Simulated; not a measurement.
# Calculated records

```
! title: Slab bands of antimonene, 6 layers
! method: plane-wave DFT, LDA, built-in PAW (and 1 further level or step)
! program: unnamed code
! settings of one run: cutoff 420 eV, 12×12×1 k-mesh, smearing width 0.05 eV, surface antimonene, 6 layers
! cost: 5 runs, 86 min in all on 4 threads of Arm Neoverse V1, shared host (the runs of this entry)
! notes: The program’s warnings: xc potential rough in thin density. Levels are listed where the outer two layers of both faces together hold 0.3 more of the projected weight than an even spread would give them (0.9 at most); these levels are without spin-orbit coupling; free-electron-like surface states are only partly caught by such projections, and levels that are merely confined by the slab can pass too. The slab has an inversion centre, so with spin-orbit coupling every level stays doubly degenerate, and a Rashba splitting of one face can’t be read off as a split pair. The in-plane lattice is held at a typed value, so part of the relaxation answers the strain against the functional’s own lattice constant. [rest of the remark cut]
! work function: 4.29 eV
! surface-weighted level nearest the Fermi level at the zone centre: 0.271 eV
CELL_PARAMETERS angstrom
4.12000 0.00000 0.00000
-2.06000 3.56802 0.00000
0.00000 0.00000 42.90000
ATOMIC_POSITIONS crystal
Sb 0.66667 0.33333 0.25676
Sb 0.33333 0.66667 0.29366
Sb 0.00000 0.00000 0.34686
Sb 0.66667 0.33333 0.38409
Sb 0.33333 0.66667 0.43649
Sb 0.00000 0.00000 0.47404
Sb 0.66667 0.33333 0.52596
Sb 0.33333 0.66667 0.56351
Sb 0.00000 0.00000 0.61591
Sb 0.66667 0.33333 0.65314
Sb 0.33333 0.66667 0.70634
Sb 0.00000 0.00000 0.74324
```

[Logs are printed without paths, hosts, clocks, repeated set-up lines and the standing remarks that a program may print on its own settings, such as how far it seeks lower states.]

[Hosts, paths, dates, database ids (printed as entryN), source tags and the programs' standing remarks are cut or masked in the printed files.]

[Maps of the electrostatic potential energy from the program leave out the sawtooth potential of an applied field or a dipole correction, so their vacuum need not be flat; planar profiles and work functions include it.]
